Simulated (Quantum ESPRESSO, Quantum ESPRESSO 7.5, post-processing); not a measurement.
## SnO2(110), rutile: a series in the number of trilayers

Aim: how the results for SnO2(110), rutile change with the number of trilayers.

Program: Quantum ESPRESSO 7.5. Level of theory: plane-wave DFT, PBE, GBRV ultrasoft pseudopotentials. Results are calculated unless marked as measured.

Most raw output is cut from this account.

**1. Starting point**

Symmetry: P4_2/mnm, No. 136, tetragonal system. The conventional cell has a = 4.830 Å, b = 4.830 Å, c = 3.240 Å, α = 90.00°, β = 90.00°, γ = 90.00°. Nearest to Sn lie 6 O at 2.09 Å. Nearest to O lie 3 Sn at 2.09 Å. Farther neighbours and most contacts between anions are not listed.

As a file:

```cif
data_structure
_symmetry_space_group_name_H-M 'P 1'
_symmetry_Int_Tables_number 1
_cell_length_a 3.2400
_cell_length_b 6.8307
_cell_length_c 6.8307
_cell_angle_alpha 90.000
_cell_angle_beta 90.000
_cell_angle_gamma 90.000
_cell_volume 151.17
loop_
_atom_site_label
_atom_site_type_symbol
_atom_site_fract_x
_atom_site_fract_y
_atom_site_fract_z
_atom_site_occupancy
Sn1 Sn 0.00000 0.00000 0.00000 1
Sn2 Sn 0.00000 0.50000 0.50000 1
Sn3 Sn 0.50000 0.00000 0.50000 1
Sn4 Sn 0.50000 0.50000 0.00000 1
O5 O 0.00000 0.00000 0.30600 1
O6 O 0.00000 0.50000 0.80600 1
O7 O 0.00000 0.00000 0.69400 1
O8 O 0.00000 0.50000 0.19400 1
O9 O 0.50000 0.30600 0.50000 1
O10 O 0.50000 0.80600 0.00000 1
O11 O 0.50000 0.69400 0.50000 1
O12 O 0.50000 0.19400 0.00000 1
```

Set-up: Free-standing symmetric slabs with 16 Å of vacuum in the starting cell; all atoms relax without a field to tight forces. A sawtooth field of 0.1 V/Å with dipole correction is then applied with the ions held (f1) and with the ions free (r1). Fixed occupations. The slabs take the lattice constants of the bulk relaxed by the same program.

**2. Relaxing cell and ions of the reference**

The bulk crystal is relaxed in cell and atoms; the members are built on its lattice constants.

ref.vc.in reads:

```
&control
  prefix = 'ref.vc'
  outdir = './out'
  pseudo_dir = './pseudo'
  nstep = 40
  forc_conv_thr = 0.0003
  calculation = 'vc-relax'
/
&system
  ibrav = 0
  nat = 12
  ntyp = 2
  ecutwfc = 50
  ecutrho = 250
  occupations = 'smearing'
  smearing = 'fd'
  degauss = 0.002
/
&electrons
  conv_thr = 1e-09
  mixing_beta = 0.4
  electron_maxstep = 120
/
&ions
/
&cell
  press_conv_thr = 0.3
/
ATOMIC_SPECIES
  Sn  118.7100  sn_pbe_v1.4.uspp.F.UPF
  O   15.9990  o_pbe_v1.2.uspp.F.UPF
CELL_PARAMETERS angstrom
  3.24000000000000 0.00000000000000 0.00000000000000
  0.00000000000000 6.83065150626205 0.00000000000000
  0.00000000000000 0.00000000000000 6.83065150626205
ATOMIC_POSITIONS crystal
  Sn  0.000000000000 0.000000000000 0.000000000000
  Sn  0.000000000000 0.500000000000 0.500000000000
  Sn  0.500000000000 0.000000000000 0.500000000000
  Sn  0.500000000000 0.500000000000 0.000000000000
  O   0.000000000000 0.000000000000 0.306000000000
  O   0.000000000000 0.500000000000 0.806000000000
  O   0.000000000000 0.000000000000 0.694000000000
  O   0.000000000000 0.500000000000 0.194000000000
  O   0.500000000000 0.306000000000 0.500000000000
  O   0.500000000000 0.806000000000 0.000000000000
  O   0.500000000000 0.694000000000 0.500000000000
  O   0.500000000000 0.194000000000 0.000000000000
K_POINTS automatic
  7 4 4 0 0 0
```

Launch:

```sh
OMP_NUM_THREADS=1 mpirun -n 8 pw.x -nk 4 -in ref.vc.in > ref.vc.out
```

Wall time 3.7 min (8 MPI ranks of Arm Neoverse V2, shared host); peak memory 0.98 GiB; 29 min of CPU time.

The steps of the relaxation:

| step | energy less that of the first step (eV) | largest force (eV/Å) | volume (Å³) |
| --- | --- | --- | --- |
| 1 | 0.0000 | 0.0831 | 151.17 |
| 2 | -0.0102 | 0.0144 | 149.68 |
| 3 | -0.0105 | 0.0079 | 149.60 |
| 4 | -0.0107 | 0.0042 | 149.58 |
| 5 | -0.0107 | 0.0001 | 149.57 |
| 6 | 0.0089 | 0.0001 | 149.57 |

| cell as run | before | after | change |
| --- | --- | --- | --- |
| a (Å) | 3.240 | 3.234 | -0.2 % |
| b (Å) | 6.831 | 6.801 | -0.4 % |
| c (Å) | 6.831 | 6.801 | -0.4 % |
| volume (Å³/atom) | 12.60 | 12.46 | -1.1 % |

 The last row is no step: it is a fresh SCF in the final cell with a new plane-wave basis, +20 meV from the row before.

Read from the output:

| Quantity | Value |
| --- | --- |
| free energy | -12185.7461 eV |
| Fermi energy | 9.292 eV |

**3. Self-consistent run of the reference**

A bulk run at that cell gives the reference energy and levels.

ref.bulk.in reads:

```
&control
  prefix = 'ref.bulk'
  outdir = './out'
  pseudo_dir = './pseudo'
  calculation = 'scf'
  tprnfor = .true.
/
&system
  ibrav = 0
  nat = 12
  ntyp = 2
  ecutwfc = 40
  ecutrho = 200
  occupations = 'smearing'
  smearing = 'fd'
  degauss = 0.002
  nbnd = 56
/
&electrons
  conv_thr = 1e-09
  mixing_beta = 0.4
  electron_maxstep = 120
/
ATOMIC_SPECIES
  Sn  118.7100  sn_pbe_v1.4.uspp.F.UPF
  O   15.9990  o_pbe_v1.2.uspp.F.UPF
CELL_PARAMETERS angstrom
  3.23390932600000 0.00000000000000 0.00000000000000
  0.00000000000000 6.80079986300000 0.00000000000000
  0.00000000000000 0.00000000000000 6.80080010700000
ATOMIC_POSITIONS crystal
  Sn  0.000000000000 0.000000000000 0.000000000000
  Sn  0.000000000000 0.500000000000 0.500000000000
  Sn  0.500000000000 0.000000000000 0.500000000000
  Sn  0.500000000000 0.500000000000 0.000000000000
  O   0.000000000000 0.000000000000 0.306381065400
  O   0.000000000000 0.500000000000 0.806381062100
  O   0.000000000000 0.000000000000 0.693618934600
  O   0.000000000000 0.500000000000 0.193618937900
  O   0.500000000000 0.306381079200 0.500000000000
  O   0.500000000000 0.806381075400 0.000000000000
  O   0.500000000000 0.693618920800 0.500000000000
  O   0.500000000000 0.193618924600 0.000000000000
K_POINTS automatic
  7 4 4 0 0 0
```

Launch:

```sh
OMP_NUM_THREADS=1 mpirun -n 8 pw.x -nk 4 -in ref.bulk.in > ref.bulk.out
```

Run time: 34 s. Hardware: 8 MPI ranks; peak memory 0.76 GiB.

Read from the output:

| Quantity | Value |
| --- | --- |
| free energy | -12185.3583 eV |
| valence top, on the run's zero | 8.906 eV |
| conduction bottom, on the run's zero | 9.678 eV |
| gap by band count | 0.7720 eV |

**4. Relaxation with pw.x, 2 trilayers**

What the set-up leaves free in this member is relaxed.

System of this step: SnO2(110), rutile, 2 trilayers. The cell holds 12 atoms: 8 O and 4 Sn. Cell: a = 3.234 Å, b = 6.801 Å, c = 21.969 Å, α = 90.0°, β = 90.0°, γ = 90.0°. It derives from SnO2. Vacuum lies along c.

m0.relax.in reads:

```
&control
  prefix = 'm0.relax'
  outdir = './out'
  pseudo_dir = './pseudo'
  nstep = 90
  forc_conv_thr = 6e-05
  calculation = 'relax'
  etot_conv_thr = 1e-07
/
&system
  ibrav = 0
  nat = 12
  ntyp = 2
  ecutwfc = 40
  ecutrho = 200
  occupations = 'fixed'
/
&electrons
  conv_thr = 1e-10
  mixing_beta = 0.4
  electron_maxstep = 120
/
&ions
/
ATOMIC_SPECIES
  O   15.9990  o_pbe_v1.2.uspp.F.UPF
  Sn  118.7100  sn_pbe_v1.4.uspp.F.UPF
CELL_PARAMETERS angstrom
  3.23390932600000 0.00000000000000 0.00000000000000
  0.00000000000000 6.80079986300000 0.00000000000000
  0.00000000000000 0.00000000000000 21.96918709345541
ATOMIC_POSITIONS crystal
  O   0.000000000000 0.500000000000 0.362554985095
  Sn  0.000000000000 0.000000000000 0.422609788905
  Sn  0.500000000000 0.500000000000 0.422609788905
  O   0.500000000000 0.806000000000 0.422609788905
  O   0.500000000000 0.194000000000 0.422609788905
  O   0.000000000000 0.500000000000 0.482664592715
  O   0.000000000000 0.000000000000 0.517335407285
  Sn  0.000000000000 0.500000000000 0.577390211095
  Sn  0.500000000000 0.000000000000 0.577390211095
  O   0.500000000000 0.306000000000 0.577390211095
  O   0.500000000000 0.694000000000 0.577390211095
  O   0.000000000000 0.000000000000 0.637445014905
K_POINTS automatic
  4 4 1 0 0 0
```

Launch:

```sh
OMP_NUM_THREADS=1 mpirun -n 8 pw.x -nk 1 -in m0.relax.in > m0.relax.out
```

Wall time 10 min (8 MPI ranks); peak memory 1.3 GiB.

Step by step:

| step | energy less that of the first step (eV) | largest force (eV/Å) |
| --- | --- | --- |
| 1 | 0.0000 | 2.7152 |
| 2 | -0.5688 | 1.2910 |
| 3 | -0.8244 | 1.2374 |
| 4 | -0.9370 | 1.0145 |
| 5 | -1.0374 | 0.7882 |
| 6 | -1.1525 | 0.7993 |
| 7 | -1.2361 | 0.6596 |
| 8 | -1.2724 | 0.4796 |
| 9 | -1.3077 | 0.2661 |
| 10 | -1.3272 | 0.1417 |
| 11 | -1.3305 | 0.1426 |
| 12 | -1.3339 | 0.1556 |
| 13 | -1.3388 | 0.2278 |
| 14 | -1.3454 | 0.2818 |
| 15 | -1.3534 | 0.2875 |
| 16 | -1.3586 | 0.1867 |
| 17 | -1.3600 | 0.0807 |
| 18 | -1.3604 | 0.0063 |
| 19 | -1.3604 | 0.0026 |
| 20 | -1.3604 | 0.0009 |

The atoms that moved most (Å):

| atom | dx | dy | dz | length |
| --- | --- | --- | --- | --- |
| Sn9 | 0.000 | 0.000 | 0.359 | 0.359 |
| Sn3 | 0.000 | 0.000 | -0.359 | 0.359 |
| Sn8 | 0.000 | 0.000 | -0.261 | 0.261 |
| Sn2 | 0.000 | 0.000 | 0.261 | 0.261 |
| O12 | 0.000 | 0.000 | 0.211 | 0.211 |
| O1 | 0.000 | 0.000 | -0.211 | 0.211 |
| O6 | 0.000 | 0.000 | -0.182 | 0.182 |
| O7 | 0.000 | 0.000 | 0.182 | 0.182 |

The relaxation lowers the energy by 113 meV an atom.

This step gave:

| Item | Value |
| --- | --- |
| free energy | -12182.9944 eV |
| valence top, on the run's zero | -2.500 eV |

**5. Self-consistent run, 2 trilayers**

A run with the dipole correction and no field is the reference.

m0.f0.in reads:

```
&control
  prefix = 'm0.f0'
  outdir = './out'
  pseudo_dir = './pseudo'
  calculation = 'scf'
  tprnfor = .true.
  tefield = .true.
  dipfield = .true.
/
&system
  ibrav = 0
  nat = 12
  ntyp = 2
  ecutwfc = 40
  ecutrho = 200
  occupations = 'fixed'
  edir = 3
  emaxpos = 0.97
  eopreg = 0.04
  eamp = 0.0
  nbnd = 56
/
&electrons
  conv_thr = 1e-09
  mixing_beta = 0.4
  electron_maxstep = 120
  mixing_mode = 'plain'
/
ATOMIC_SPECIES
  O   15.9990  o_pbe_v1.2.uspp.F.UPF
  Sn  118.7100  sn_pbe_v1.4.uspp.F.UPF
CELL_PARAMETERS angstrom
  3.23390932600000 0.00000000000000 0.00000000000000
  0.00000000000000 6.80079986300000 0.00000000000000
  0.00000000000000 0.00000000000000 21.96918709345541
ATOMIC_POSITIONS crystal
  O   0.000000000000 0.500000000000 0.352946554000
  Sn  0.000000000000 0.000000000000 0.434496834000
  Sn  0.500000000000 0.500000000000 0.406282289700
  O   0.500000000000 0.813580472800 0.417007973100
  O   0.500000000000 0.186419527200 0.417007973100
  O   0.000000000000 0.500000000000 0.474383697000
  O   0.000000000000 0.000000000000 0.525616303000
  Sn  0.000000000000 0.500000000000 0.565503166000
  Sn  0.500000000000 0.000000000000 0.593717710300
  O   0.500000000000 0.313580472800 0.582992026900
  O   0.500000000000 0.686419527200 0.582992026900
  O   0.000000000000 0.000000000000 0.647053446000
K_POINTS automatic
  4 4 1 0 0 0
```

Launch:

```sh
OMP_NUM_THREADS=1 mpirun -n 8 pw.x -nk 1 -in m0.f0.in > m0.f0.out
```

Run time: 34 s. Hardware: 8 MPI ranks; peak memory 0.89 GiB; 4.6 min of CPU time.

This step gave:

| Property | Result |
| --- | --- |
| dipole along the normal | 0 e·Å |
| conduction bottom, on the run's zero | -1.347 eV |
| gap by band count | 1.153 eV |

**6. Electrostatic potential, 2 trilayers**

plot_num = 11 writes the bare and Hartree potential, from which vacuum levels or, in a crystal, the mean potential are read.

m0.f0.pot.in reads:

```
&inputpp
  prefix = 'm0.f0'
  outdir = './out'
  filplot = 'm0.f0.pot.dat'
  plot_num = 11
/
```

Launch:

```sh
OMP_NUM_THREADS=1 mpirun -n 8 pp.x -in m0.f0.pot.in > m0.f0.pot.out
```

Wall time 0.93 s (8 MPI ranks); peak memory 0.1 GiB.

Read from the output:

| Property | Result |
| --- | --- |
| slope of the potential above | 7.60e-6 eV/Å |
| upper vacuum line continued to the top atoms, over the valence top | 7.738 eV |
| slope of the potential below | -5.25e-6 eV/Å |
| lower vacuum line continued to the bottom atoms, over the valence top | 7.738 eV |
| vacuum level at the upper face over the valence top of the mesh | 7.738 eV |
| vacuum level at the lower face over the valence top of the mesh | 7.738 eV |

Electrostatic potential energy of an electron, with the sawtooth; zero at the highest filled level of the SCF mesh. Table of potential energy, planar mean by z:

| z (Å) | potential energy, planar mean (eV) |
| --- | --- |
| 0 | 7.74 |
| 1 | 7.74 |
| 2 | 7.74 |
| 3 | 7.74 |
| 4 | 7.74 |
| 5 | 7.74 |
| 6 | 7.72 |
| 7 | 7.04 |
| 8 | 1.10 |
| 9 | -14.9 |
| 10 | -3.92 |
| 11 | 3.57 |
| 12 | -4.17 |
| 13 | -14.3 |
| 14 | 1.17 |
| 15 | 7.12 |
| 16 | 7.72 |
| 17 | 7.74 |
| 18 | 7.74 |
| 19 | 7.74 |
| 20 | 7.74 |
| 21 | 7.74 |

**7. Ground state, 2 trilayers: field 0.1 V/Å**

The same atoms in a field; the change of the dipole measures the screening.

m0.f1.in, as its differences from the input of step 5:

```diff
@@ -1,3 +1,3 @@
 &control
-  prefix = 'm0.f0'
+  prefix = 'm0.f1'
   outdir = './out'
@@ -19,3 +19,3 @@
   eopreg = 0.04
-  eamp = 0.0
+  eamp = 0.00194469
   nbnd = 56
@@ -27,2 +27,3 @@
   mixing_mode = 'plain'
+  startingpot = 'file'
 /
```

Launch:

```sh
cp -r out/m0.f0.save out/m0.f1.save
OMP_NUM_THREADS=1 mpirun -n 8 pw.x -nk 1 -in m0.f1.in > m0.f1.out
```

It took 30 s on 8 MPI ranks; peak memory 0.89 GiB.

Read from the output:

```
free energy                          : -12182.9980 eV
dipole along the normal              : 0.07258 e·Å
valence top, on the run's zero       : -2.435 eV
conduction bottom, on the run's zero : -1.332 eV
gap by band count                    : 1.103 eV
```

**8. Electrostatic potential, 2 trilayers**

m0.f1.pot.in reads:

```
&inputpp
  prefix = 'm0.f1'
  outdir = './out'
  filplot = 'm0.f1.pot.dat'
  plot_num = 11
/
```

Launch:

```sh
OMP_NUM_THREADS=1 mpirun -n 8 pp.x -in m0.f1.pot.in > m0.f1.pot.out
```

Run time: 0.94 s. Hardware: 8 MPI ranks; peak memory 0.12 GiB; 6.7 s of CPU time.

Numbers from this step:

* slope of the potential above: 0.1000 eV/Å
* upper vacuum line continued to the top atoms, over the valence top: 7.713 eV
* slope of the potential below: 0.09999 eV/Å
* lower vacuum line continued to the bottom atoms, over the valence top: 7.664 eV

Electrostatic potential energy of an electron, with the sawtooth; zero at the highest filled level of the SCF mesh. Potential energy, planar mean against z:

| z (Å) | potential energy, planar mean (eV) |
| --- | --- |
| 0 | 7.29 |
| 1 | 6.99 |
| 2 | 7.09 |
| 3 | 7.19 |
| 4 | 7.29 |
| 5 | 7.39 |
| 6 | 7.47 |
| 7 | 6.88 |
| 8 | 0.999 |
| 9 | -15.0 |
| 10 | -3.99 |
| 11 | 3.53 |
| 12 | -4.20 |
| 13 | -14.3 |
| 14 | 1.17 |
| 15 | 7.19 |
| 16 | 7.87 |
| 17 | 7.99 |
| 18 | 8.09 |
| 19 | 8.19 |
| 20 | 8.29 |
| 21 | 8.39 |

The slope in the vacuum is 0.100 eV/Å for an applied 0.10 V/Å, as it should be.

**9. Response between 0 and 0.1 V/A, ions held, 2 trilayers**

The polarisability follows from the two dipoles.

Read from the output:

* change of slope in the vacuum: 0.10000 eV/Å
* polarisability a cell: 10.45 Å³
* sheet polarisability 4πα/A: 5.971 Å

The change of the potential energy, second field less first by z:

z (Å), change of the potential energy, second field less first (eV) and a bar from the least value:
```
        0     -0.400 ######
        1     -0.700 
        2     -0.600 ##
        3     -0.500 ####
        4     -0.400 ######
        5     -0.300 #########
        6     -0.201 ###########
        7     -0.111 #############
        8     -0.056 ##############
        9     -0.033 ##############
       10     -0.018 ###############
       11      0.000 ###############
       12      0.019 ###############
       13      0.034 ################
       14      0.057 ################
       15      0.114 #################
       16      0.204 ###################
       17      0.303 #####################
       18      0.403 ########################
       19      0.503 ##########################
       20      0.603 ############################
       21      0.703 ##############################
```

**10. Relaxation with pw.x, 2 trilayers: field 0.1 V/Å**

Now the ions may follow the field.

m0.r1.in, as its differences from the input of step 7:

```diff
@@ -1,9 +1,11 @@
 &control
-  prefix = 'm0.f1'
+  prefix = 'm0.r1'
   outdir = './out'
   pseudo_dir = './pseudo'
-  calculation = 'scf'
-  tprnfor = .true.
+  nstep = 90
+  forc_conv_thr = 6e-05
+  calculation = 'relax'
   tefield = .true.
   dipfield = .true.
+  etot_conv_thr = 1e-07
 /
@@ -20,10 +22,9 @@
   eamp = 0.00194469
-  nbnd = 56
 /
 &electrons
-  conv_thr = 1e-09
+  conv_thr = 1e-10
   mixing_beta = 0.4
   electron_maxstep = 120
-  mixing_mode = 'plain'
-  startingpot = 'file'
+/
+&ions
 /
```

Launch:

```sh
OMP_NUM_THREADS=1 mpirun -n 8 pw.x -nk 1 -in m0.r1.in > m0.r1.out
```

The job ended after 4.4 min (8 MPI ranks; peak memory 1.3 GiB).

Hardly anything moved in the relaxation; the energy changed by under 0.2 meV an atom.

Read from the output:

```
free energy                    : -12182.9985 eV
dipole along the normal        : 0.08211 e·Å
valence top, on the run's zero : -2.470 eV
```

**11. Electrostatic potential, 2 trilayers**

m0.r1.pot.in reads:

```
&inputpp
  prefix = 'm0.r1'
  outdir = './out'
  filplot = 'm0.r1.pot.dat'
  plot_num = 11
/
```

Launch:

```sh
OMP_NUM_THREADS=1 mpirun -n 8 pp.x -in m0.r1.pot.in > m0.r1.pot.out
```

Wall time 0.92 s (8 MPI ranks); peak memory 0.13 GiB; 6.6 s of CPU time.

This step gave:

| Quantity | Value |
| --- | --- |
| upper vacuum line continued to the top atoms, over the valence top | 7.709 eV |
| lower vacuum line continued to the bottom atoms, over the valence top | 7.738 eV |

Electrostatic potential energy of an electron, with the sawtooth; zero at the highest filled level of the SCF mesh. Potential energy, planar mean against z:

| z (Å) | potential energy, planar mean (eV) |
| --- | --- |
| 0 | 7.34 |
| 1 | 7.06 |
| 2 | 7.16 |
| 3 | 7.26 |
| 4 | 7.36 |
| 5 | 7.46 |
| 6 | 7.54 |
| 7 | 6.96 |
| 8 | 1.09 |
| 9 | -14.9 |
| 10 | -3.97 |
| 11 | 3.56 |
| 12 | -4.15 |
| 13 | -14.3 |
| 14 | 1.15 |
| 15 | 7.18 |
| 16 | 7.87 |
| 17 | 7.99 |
| 18 | 8.09 |
| 19 | 8.19 |
| 20 | 8.29 |
| 21 | 8.39 |

The slope in the vacuum is 0.100 eV/Å for an applied 0.10 V/Å, as it should be.

**12. Response between 0 and 0.1 V/A, ions free, 2 trilayers**

The response with the ions free follows from the relaxed dipole.

Numbers from this step:

```
polarisability a cell      : 11.82 Å³
sheet polarisability 4πα/A : 6.756 Å
```

Table of change of the potential energy, second field less first by z:

| z (Å) | change of the potential energy, second field less first (eV) |
| --- | --- |
| 0.0 | -0.380 |
| 0.5 | -0.710 |
| 1.0 | -0.660 |
| 1.5 | -0.610 |
| 2.0 | -0.560 |
| 2.5 | -0.510 |
| 3.0 | -0.460 |
| 3.5 | -0.410 |
| 4.0 | -0.360 |
| 4.5 | -0.310 |
| 5.0 | -0.261 |
| 5.5 | -0.211 |
| 6.0 | -0.162 |
| 6.5 | -0.114 |
| 7.0 | -0.0713 |
| 7.5 | -0.0368 |
| 8.0 | 0.00171 |
| 8.5 | 0.00919 |
| 9.0 | -0.0217 |
| 9.5 | 0.00470 |
| 10.0 | -0.0341 |
| 10.5 | -0.0243 |
| 11.0 | 8.7e-4 |
| 11.5 | 0.0255 |
| 12.0 | 0.0337 |
| 12.5 | -0.00566 |
| 13.0 | 0.0232 |
| 13.5 | -0.0122 |
| 14.0 | 9.2e-4 |
| 14.5 | 0.0377 |
| 15.0 | 0.0736 |
| 15.5 | 0.117 |
| 16.0 | 0.165 |
| 16.5 | 0.214 |
| 17.0 | 0.264 |
| 17.5 | 0.314 |
| 18.0 | 0.364 |
| 18.5 | 0.414 |
| 19.0 | 0.464 |
| 19.5 | 0.514 |
| 20.0 | 0.564 |
| 20.5 | 0.614 |
| 21.0 | 0.664 |
| 21.5 | 0.385 |

[end of part 1 of 3]

[Logs are printed without paths, hosts, clocks, repeated set-up lines and the standing remarks that a program may print on its own settings, such as how far it seeks lower states.]

[Hosts, paths, dates, database ids (printed as entryN), source tags and the programs' standing remarks are cut or masked in the printed files.]

[Maps of the electrostatic potential energy from the unnamed code leave out the sawtooth potential of an applied field or a dipole correction, so their vacuum need not be flat; planar profiles and work functions include it.]
